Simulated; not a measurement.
# What other settings do to the phonons of GeCl2 (model cell, started as fluorite), part 2 of 2

Wanted: the effect of changed and faulty phonon settings on GeCl2 (model cell, started as fluorite).

DFT PBEsol, scalar-relativistic, plane waves, PAW.

So far, highest frequency on the path or at a solved wavevector (cm⁻¹): step 3 (phonons on a q mesh) 234.

The structure was built from a prototype and need not be the compound's stable phase.

## 5. Test: spin polarisation on

The change under test: spin polarisation on. A non-magnetic cell should fall back to the same result. Against the base run the input also has no typed dielectric and Born tensors, no q mesh and Gaussian smearing of 0.05 eV.

Input file input.yaml:

```yaml
crystal:
  lattice:
    - [0.0, 3.2449479433, 3.2449479433]
    - [3.2449479433, 0.0, 3.2449479433]
    - [3.2449479433, 3.2449479433, 0.0]
  atoms:
    - { symbol: Ge, position: [0.0, 0.0, 0.0], spin: 1.0 }
    - { symbol: Cl, position: [0.25, 0.25, 0.25] }
    - { symbol: Cl, position: [0.75, 0.75, 0.75] }
kpoints:
  mp_grid: { grid: [8, 8, 8] }
hamiltonian:
  xc: pbesol
scf:
  occupations: { method: gaussian, width: 0.05 }
output:
  eigenvalues: true
  populations: true
magnetization:
  spin_polarized: true
phonons:
  method: dfpt
```

Launch:

```bash
dft run input.yaml --threads 4 --pin off --max-ram 7168MiB --backend cpu --events-out ev --progress --plain --runs-dir out
```

Numbers of over 12 decimals in the logs are rounded to 6 here.

What it wrote:

```text
zone centre: on kpoints.mp_grid the ground state, and the responses unless they are solved on pairs of k-points, stand on 59 of the mesh's 512 k-points, reduced under 8 symmetry operations, with k and −k counted as one. Each operation leaves every solved displacement unchanged or reverses it
[...]
Crystal: 3 atoms, lattice volume = 68.337 Å³
Basis set: ecut = 420 eV, 1363 PW (Γ), exchange–correlation on 64×64×64 points (8 copies of the dense FFT grid, shifted against one another)
Bands: 19, of which v1, the nominal top of the filled ones, is band 14 counted from 1 (13 counted from 0)
Symmetry: 48 space group operations
[...]
k-points: 29 of 512
[...]
Starting moments: Σ|m| = 1 μB on 1 of 3 sites
[...]
SCF 1 converged in 15 iterations: F = -6377.044625 eV  dr2 = 3.19e-13
[...]
Bands: 18, of which v1, the nominal top of the filled ones, is band 14 counted from 1 (13 counted from 0)
k-points: 59 of 512 (irreducible under 8 space group operations, time reversal used)
[...]
Stability of the state it starts from, as read at its close in the collinear treatment: not read negative (Ritz values of 1 − χ₀K, real part plus size of imaginary part, from 0.73 to 0.86, by its mixing steps under the symmetry group of the SCF that read it); its run was given moments
iter 1 solved again at ethr=1.68e-7 eV; its pass at ethr=3.10e-3 eV (dr2=4.69e-5 eV) is discarded
SCF iter   1: F=—  HF=-6377.044628 eV  |F-HF|=—  |Δ(HF+E_count)|=         —  Δρ=4.10e-7 (↑4.10e-7 ↓4.10e-7)  dr2=1.54e-10  dr2_m=0.00e0  M=0.000 μB ∫|m|=0.000 μB  β_m=0.30  ethr=1.68e-7  ⟨swp⟩=3.0  Hψ=8007  notcnv=0
eigensolver tolerance schedule: the retry pair's looser diagonalisation over-reported the residual by 304209.64 of it (diagonalisation noise at an unbounded share of the residual, at the tolerance the schedule requests for it); recorded, not acted on — ethr = c·dr2/N_el stays at c = 1.0e-1
[...]
SCF iter   2: F=—  HF=-6377.044625 eV  |F-HF|=—  |Δ(HF+E_count)|=   3.08e-6  Δρ=2.02e-7 (↑2.02e-7 ↓2.02e-7)  dr2=4.11e-11  dr2_m=0.00e0  M=0.000 μB ∫|m|=0.000 μB  β_m=0.24  ethr=1.00e-12  ⟨swp⟩=3.5  Hψ=2834  notcnv=0
[...]
SCF iter   4: F=-6377.044625 eV  HF=-6377.044625 eV  |F-HF|=1.09e-11  |Δ(HF+E_count)|=  2.00e-11  Δρ=7.26e-8 (↑7.26e-8 ↓7.26e-8)  dr2=4.86e-12  dr2_m=0.00e0  M=0.000 μB ∫|m|=0.000 μB  ethr=1.00e-12  ⟨swp⟩=4.3  Hψ=3919  notcnv=0
SCF 2 converged in 4 iterations: F = -6377.044625 eV  dr2 = 4.86e-12
[...]
SCF converged after 4 iterations
Magnetization: 0.0000 μB (14.0000 up, 14.0000 down)
Absolute magnetization: 0.0000 μB (∫|ρ↑−ρ↓|)
[...]
Per-site moments (μB) at R_I (Å): [(0.0, 1.159211), (0.0, 1.159211), (0.0, 1.159211)]
Free energy (F): -6377.044625 eV
[...]
Internal energy: -6377.044625 eV  (E = F + TS)
E sigma→0 (E₀):  -6377.044625 eV
Fermi energy:    5.544439 eV
[...]
--- Band table (eV; the first three rows and the last of 118) ---
  k-point 0 ↑: bands = [... 10 lower, 1.4563, 2.7795, 2.7795, 2.7795, 7.0216, 7.0216, 7.0216, 12.2606]
  k-point 1 ↑: bands = [... 10 lower, 1.4375, 2.6941, 2.6941, 3.2715, 7.1423, 7.2034, 7.2034, 12.5207]
  k-point 2 ↑: bands = [... 10 lower, 1.4080, 2.4796, 2.4796, 3.9132, 7.6927, 7.6927, 7.7331, 13.1713]
  k-point 58 ↓: bands = [... 10 lower, 1.5718, 3.5171, 3.8201, 3.9084, 8.7548, 8.7548, 8.8533, 12.2713]
[...]
ASR residual: 3.270e-5 → 0.000e0 eV/Å²; symmetrization residual: 2.780e-6 eV/Å²
  ASR residual per site (eV/Å²): 3.27e-5 1.26e-5 1.26e-5
  Γ frequencies (cm⁻¹): -57.92 -57.92 -57.92 0.00 0.00 0.00 197.67 197.67 197.67
  non-analytic LO–TO correction: not included (Born effective charges unavailable; polar crystals: no LO–TO splitting at Γ)
--- Löwdin populations: 3 sites ---
  site symbol       q [e]    m [muB]
     0     Ge     13.4372     0.0000
     1     Cl      7.2361     0.0000
     2     Cl      7.2361     0.0000
  spilling = 0.003232 (of n_electrons = 28.000000)
```

The job ended after 10 s (4 threads of Arm Neoverse V2, shared host; peak memory 0.7 GiB).

This step gave:

```yaml
gap_by_spin: 2.408, 2.408 eV
sum_rule_residual_before_enforcement: 3.27e-5 eV/Å²
```

Without the LO-TO term. Patterns of degenerate modes are one choice out of their space. The modes at Γ (shares of kinetic energy by element, %) (negative means imaginary):

```csv
mode,frequency (cm⁻¹),symmetry,Ge %,Cl %
1,-57.9,T1u,49,51
2,-57.9,T1u,49,51
3,-57.9,T1u,49,51
4,0.0,acoustic,51,49
5,0.0,acoustic,51,49
6,0.0,acoustic,51,49
7,197.7,T2g,0,100
8,197.7,T2g,0,100
9,197.7,T2g,0,100
```

With spin polarisation on the modes at Γ move by less than 0.1 cm⁻¹.

## 6. Test: a typed displacement of 0.08 Å

The change under test: a typed displacement of 0.08 Å. A short step drowns in force noise and a long one picks up anharmonic terms. Against the base run the input also has finite displacements, to which this key belongs, in place of linear response, in a 2×2×2 supercell and no typed dielectric and Born tensors.

Input file input.yaml:

```yaml
crystal:
  lattice:
    - [0.0, 3.2449479433, 3.2449479433]
    - [3.2449479433, 0.0, 3.2449479433]
    - [3.2449479433, 3.2449479433, 0.0]
  atoms:
    - { symbol: Ge, position: [0.0, 0.0, 0.0] }
    - { symbol: Cl, position: [0.25, 0.25, 0.25] }
    - { symbol: Cl, position: [0.75, 0.75, 0.75] }
kpoints:
  mp_grid: { grid: [8, 8, 8] }
hamiltonian:
  xc: pbesol
scf:
  occupations: { method: fixed }
output:
  eigenvalues: true
phonons:
  method: fd
  supercell: [2, 2, 2]
  temperatures: { t_max: 1000, t_step: 50 }
  qpath:
    path:
      - [[0.0, 0.0, 0.0], [0.5, 0.0, 0.5], [0.625, 0.25, 0.625]]
      - [[0.375, 0.375, 0.75], [0.0, 0.0, 0.0], [0.5, 0.5, 0.5], [0.5, 0.25, 0.75], [0.5, 0.0, 0.5]]
    npoints: 10
  amplitude: 0.08
```

What it wrote:

```text
[...]
Crystal: 24 atoms, lattice volume = 546.693 Å³
Basis set: ecut = 420 eV, 10777 PW (Γ), exchange–correlation on 128×128×128 points (8 copies of the dense FFT grid, shifted against one another)
Bands: 136, of which v1, the nominal top of the filled ones, is band 112 counted from 1 (111 counted from 0)
Symmetry: 384 space group operations
k-points: 8 of 64
[...]
SCF iter   1: F=—  HF=-51016.357003 eV  |F-HF|=—  |Δ(HF+E_count)|=         —  Δρ=2.59e-7  dr2=4.40e-10  ethr=4.46e-12  ⟨swp⟩=3.0  Hψ=2721  notcnv=0
[...]
SCF iter   2: F=-51016.357003 eV  HF=-51016.357003 eV  |F-HF|=1.95e-9  |Δ(HF+E_count)|=   2.28e-9  Δρ=1.69e-7  dr2=2.29e-10  ethr=1.00e-12  ⟨swp⟩=3.0  Hψ=2573  notcnv=0
SCF 1 converged in 2 iterations: F = -51016.357003 eV  dr2 = 2.29e-10
[...]
Crystal: 3 atoms, lattice volume = 68.337 Å³
Basis set: ecut = 420 eV, 1363 PW (Γ), exchange–correlation on 64×64×64 points (8 copies of the dense FFT grid, shifted against one another)
Bands: 18, of which v1, the nominal top of the filled ones, is band 14 counted from 1 (13 counted from 0)
Symmetry: 48 space group operations
k-points: 59 of 512 (irreducible under 8 space group operations, time reversal used)
[...]
SCF iter   3: F=-6377.044625 eV  HF=-6377.044625 eV  |F-HF|=2.27e-11  |Δ(HF+E_count)|=  1.36e-10  Δρ=3.67e-7  dr2=4.88e-11  ethr=1.00e-12  ⟨swp⟩=4.0  Hψ=4589  notcnv=0
SCF 2 converged in 3 iterations: F = -6377.044625 eV  dr2 = 4.88e-11
[...]
Symmetry: 8 space group operations
k-points: 13 of 64 (time reversal used)
[...]
SCF iter  10: F=-51016.353963 eV  HF=-51016.353963 eV  |F-HF|=2.18e-11  |Δ(HF+E_count)|=  5.53e-10  Δρ=5.01e-8  dr2=2.77e-11  ethr=1.00e-12  ⟨swp⟩=4.0  Hψ=5591  notcnv=0
SCF 3 converged in 10 iterations: F = -51016.353963 eV  dr2 = 2.77e-11
Symmetry: 4 space group operations
k-points: 18 of 64 (time reversal used)
[...]
SCF iter   9: F=-51016.348665 eV  HF=-51016.348665 eV  |F-HF|=1.46e-11  |Δ(HF+E_count)|=  4.58e-10  Δρ=8.83e-8  dr2=6.01e-11  ethr=1.00e-12  ⟨swp⟩=4.0  Hψ=7806  notcnv=0
SCF 4 converged in 9 iterations: F = -51016.348665 eV  dr2 = 6.01e-11
[...]
the harmonic batch is solved at displacements of 0.04 Å and a dr2 threshold of 1.0e-9 eV too, to whose constants those of the typed 0.08 Å and 1.0e-9 eV are held (scf.occupations.method, Limitations)
SCF iter   1: F=—  HF=-51016.357003 eV  |F-HF|=—  |Δ(HF+E_count)|=         —  Δρ=2.59e-7  dr2=4.40e-10  ethr=4.46e-12  ⟨swp⟩=3.0  Hψ=2721  notcnv=0
SCF iter   2: F=-51016.357003 eV  HF=-51016.357003 eV  |F-HF|=1.95e-9  |Δ(HF+E_count)|=   2.28e-9  Δρ=1.69e-7  dr2=2.29e-10  ethr=1.00e-12  ⟨swp⟩=3.0  Hψ=2573  notcnv=0
SCF 5 converged in 2 iterations: F = -51016.357003 eV  dr2 = 2.29e-10
[...]
SCF iter   9: F=-51016.356250 eV  HF=-51016.356250 eV  |F-HF|=1.75e-10  |Δ(HF+E_count)|=   1.11e-9  Δρ=7.83e-8  dr2=5.32e-11  ethr=1.00e-12  ⟨swp⟩=4.0  Hψ=5658  notcnv=0
SCF 6 converged in 9 iterations: F = -51016.356250 eV  dr2 = 5.32e-11
[...]
SCF iter   9: F=-51016.354926 eV  HF=-51016.354926 eV  |F-HF|=4.37e-11  |Δ(HF+E_count)|=  1.89e-10  Δρ=3.95e-8  dr2=1.29e-11  ethr=1.00e-12  ⟨swp⟩=4.0  Hψ=7414  notcnv=0
SCF 7 converged in 9 iterations: F = -51016.354926 eV  dr2 = 1.29e-11
[...]
WARN: the harmonic batch is taken at displacements of 0.04 Å and a dr2 threshold of 1.0e-9 eV from here on, in place of the typed 0.08 Å and 1.0e-9 eV, a step that its levels, its solves or its constants may not bear out (scf.occupations.method, Limitations); of what is allowed (1 % of a squared frequency or a pattern's product, and what the solves leave) the two part by 3.18
[...]
SCF iter   1: F=—  HF=-51016.357003 eV  |F-HF|=—  |Δ(HF+E_count)|=         —  Δρ=2.59e-7  dr2=4.40e-10  ethr=4.46e-12  ⟨swp⟩=3.0  Hψ=2721  notcnv=0
SCF iter   2: F=-51016.357003 eV  HF=-51016.357003 eV  |F-HF|=1.95e-9  |Δ(HF+E_count)|=   2.28e-9  Δρ=1.69e-7  dr2=2.29e-10  ethr=1.00e-12  ⟨swp⟩=3.0  Hψ=2573  notcnv=0
SCF 8 converged in 2 iterations: F = -51016.357003 eV  dr2 = 2.29e-10
[...]
SCF iter   9: F=-51016.356815 eV  HF=-51016.356815 eV  |F-HF|=2.91e-11  |Δ(HF+E_count)|=  8.73e-11  Δρ=3.54e-8  dr2=1.09e-11  ethr=1.00e-12  ⟨swp⟩=4.0  Hψ=5439  notcnv=0
SCF 9 converged in 9 iterations: F = -51016.356815 eV  dr2 = 1.09e-11
[...]
SCF iter   8: F=-51016.356484 eV  HF=-51016.356484 eV  |F-HF|=2.91e-11  |Δ(HF+E_count)|=  3.20e-10  Δρ=6.69e-8  dr2=3.52e-11  ethr=1.00e-12  ⟨swp⟩=4.0  Hψ=7552  notcnv=0
SCF 10 converged in 8 iterations: F = -51016.356484 eV  dr2 = 3.52e-11
the harmonic batch is taken at displacements of 0.02 Å and a dr2 threshold of 1.0e-9 eV from here on, in place of 0.04 Å and 1.0e-9 eV, a step that its levels, its solves or its constants may not bear out (scf.occupations.method, Limitations); of what is allowed (1 % of a squared frequency or a pattern's product, and what the solves leave) the two part by 0.72
SCF converged after 2 iterations
Free energy (F): -51016.357003 eV
[...]
Internal energy: -51016.357003 eV  (E = F + TS)
E sigma→0 (E₀):  -51016.357003 eV
Fermi energy:    4.340528 eV
[...]
--- Band table (eV; the first three rows and the last of 8) ---
  k-point 0: bands = [... 108 lower, 4.3405, 4.3405, 4.3405, 4.3405, 7.0216, 7.0216, 7.0216, 7.2044, ... 20 higher]
  k-point 1: bands = [... 108 lower, 4.1760, 4.1760, 4.1760, 4.2400, 7.1423, 7.2034, 7.2034, 7.5027, ... 20 higher]
  k-point 2: bands = [... 108 lower, 3.7476, 3.7476, 3.9132, 3.9132, 7.6927, 7.6927, 7.6927, 7.6927, ... 20 higher]
  k-point 7: bands = [... 108 lower, 3.7940, 3.7940, 3.7940, 3.7940, 7.3103, 7.3103, 7.3103, 7.3103, ... 20 higher]
--- Phonons: 2 displaced members + reference (amplitude 0.02 Å, Σ member SCF iterations 17) ---
  symmetry images taken by strict's conditions (phonons.symmetry_images: auto; settled by no image being taken that strict refuses)
  ASR residual: 6.530e-4 → 0.000e0 eV/Å²; symmetrization residual: 5.984e-5 eV/Å²
  largest component of a force at the reference: 3.0e-18 eV/Å
  ASR residual per site (eV/Å²): 6.53e-4 4.19e-4 4.19e-4
  Γ frequencies (cm⁻¹): -57.84 -57.84 -57.84 0.00 0.00 0.00 197.73 197.73 197.73
  Unit cell's response to a homogeneous field, on a k mesh of 8×8×8: 1 representative field direction (Σ response iterations 8)
  ε∞ (high-frequency dielectric tensor):
        6.165591     0.000000     0.000000
        0.000000     6.165591     0.000000
       -0.000000    -0.000000     6.165591
  ε⁰ (static dielectric tensor): not given — the deck does not say what the cell's rigid motions are, and on a molecule in a box or a wire the rigid rotations would enter the sum over the modes at Γ. For a crystal or a slab, whose only rigid motions are the translations, set phonons.rigid_motions: translations.
  Born effective charges Z* (e; rows j = field, columns β = displacement):
    site 0:
         4.06130    0.00000    0.00000
        -0.00000    4.06130    0.00000
         0.00000   -0.00000    4.06130
    site 1:
        -2.03065   -0.00000    0.00000
         0.00000   -2.03065   -0.00000
         0.00000    0.00000   -2.03065
    site 2:
        -2.03065   -0.00000    0.00000
         0.00000   -2.03065   -0.00000
         0.00000    0.00000   -2.03065
  Z* charge neutrality: 5.287e-6 e pre-enforcement
  k-mesh period / interband length: 36.7 Å / 1.89 Å = 19.45 at k = (0.0000, -0.5000, -0.5000), direct gap 3.149 eV — 14 or more, which is no proof of convergence
  optical modes at Γ without the LO–TO term, one row a degenerate level:
      ω (cm⁻¹)  modes    IR ((D/Å)²/amu)
        -57.84      3            31.8195
        197.73      3             0.0000
  optical modes at Γ + LO–TO along q̂ = [1.0000, 0.0000, 0.0000]:
      ω (cm⁻¹)  modes    IR ((D/Å)²/amu)
        -57.84      2            21.2130
        197.73      3             0.0000
        224.38      1            10.6065
  optical modes at Γ + LO–TO along q̂ = [0.0000, 1.0000, 0.0000]:
      ω (cm⁻¹)  modes    IR ((D/Å)²/amu)
        -57.84      2            21.2130
        197.73      3             0.0000
        224.38      1            10.6065
  optical modes at Γ + LO–TO along q̂ = [0.0000, 0.0000, 1.0000]:
      ω (cm⁻¹)  modes    IR ((D/Å)²/amu)
        -57.84      2            21.2130
        197.73      3             0.0000
        224.38      1            10.6065
[...]
```

It took 2.9 min on 4 threads; peak memory 2.2 GiB.

This step gave:

```
atoms in the supercell                         : 24
sum-rule residual before enforcement           : 6.53e-4 eV/Å²
miss of the charge sum rule                    : 5.29e-6 e
lowest frequency on the path                   : -80.96 cm⁻¹
lowest optical zone-centre mode                : -57.84 cm⁻¹
mean high-frequency dielectric constant        : 6.166
largest Born charge (third of the trace)       : 4.061 e
top of the zone-centre spectrum with the field : 224.4 cm⁻¹
```

Without the LO-TO term. Patterns of degenerate modes are one choice out of their space. The modes at Γ (shares of kinetic energy by element, %) (negative means imaginary):

```csv
mode,frequency (cm⁻¹),symmetry,Ge %,Cl %
1,-57.8,T1u,49,51
2,-57.8,T1u,49,51
3,-57.8,T1u,49,51
4,0.0,acoustic,51,49
5,0.0,acoustic,51,49
6,0.0,acoustic,51,49
7,197.7,T2g,0,100
8,197.7,T2g,0,100
9,197.7,T2g,0,100
```

With finite displacements and a typed displacement of 0.08 Å in place of linear response, the modes at Γ move by up to 0.1 cm⁻¹. The program judged the typed step too long and went on with 0.02 Å, as its log says.

## 7. Summary of results

- highest optical mode at the zone centre (no LO-TO term), base: 198 cm⁻¹
- lowest optical zone-centre mode, base: -57.9 cm⁻¹
- highest optical mode at the zone centre (no LO-TO term), spin polarisation on: 198 cm⁻¹
- lowest optical zone-centre mode, spin polarisation on: -57.9 cm⁻¹
- highest optical mode at the zone centre (no LO-TO term), a typed displacement of 0.08 Å: 198 cm⁻¹
- lowest optical zone-centre mode, a typed displacement of 0.08 Å: -57.8 cm⁻¹

With a path without a q mesh the run was refused at the start: a path without a q mesh. With spin polarisation on the modes at Γ move by less than 0.1 cm⁻¹. With finite displacements and a typed displacement of 0.08 Å in place of linear response, the modes at Γ move by up to 0.1 cm⁻¹. The program judged the typed step too long and went on with 0.02 Å, as its log says. The base run itself has imaginary modes: it ran to its end, but the structure is not a minimum. The program warns that the interpolation holds no quadrupole term, so branches close to Γ can be off in this crystal. The starting cell was built on a prototype and not taken from a measurement, so the phase need not exist. These are harmonic frequencies at zero temperature: anharmonic shifts, linewidths and thermal expansion are left out.

[Logs are printed without paths, hosts, clocks, repeated set-up lines and the standing remarks that a program may print on its own settings, such as how far it seeks lower states.]

[Hosts, paths, dates, database ids (printed as entryN), source tags and the programs' standing remarks are cut or masked in the printed files.]
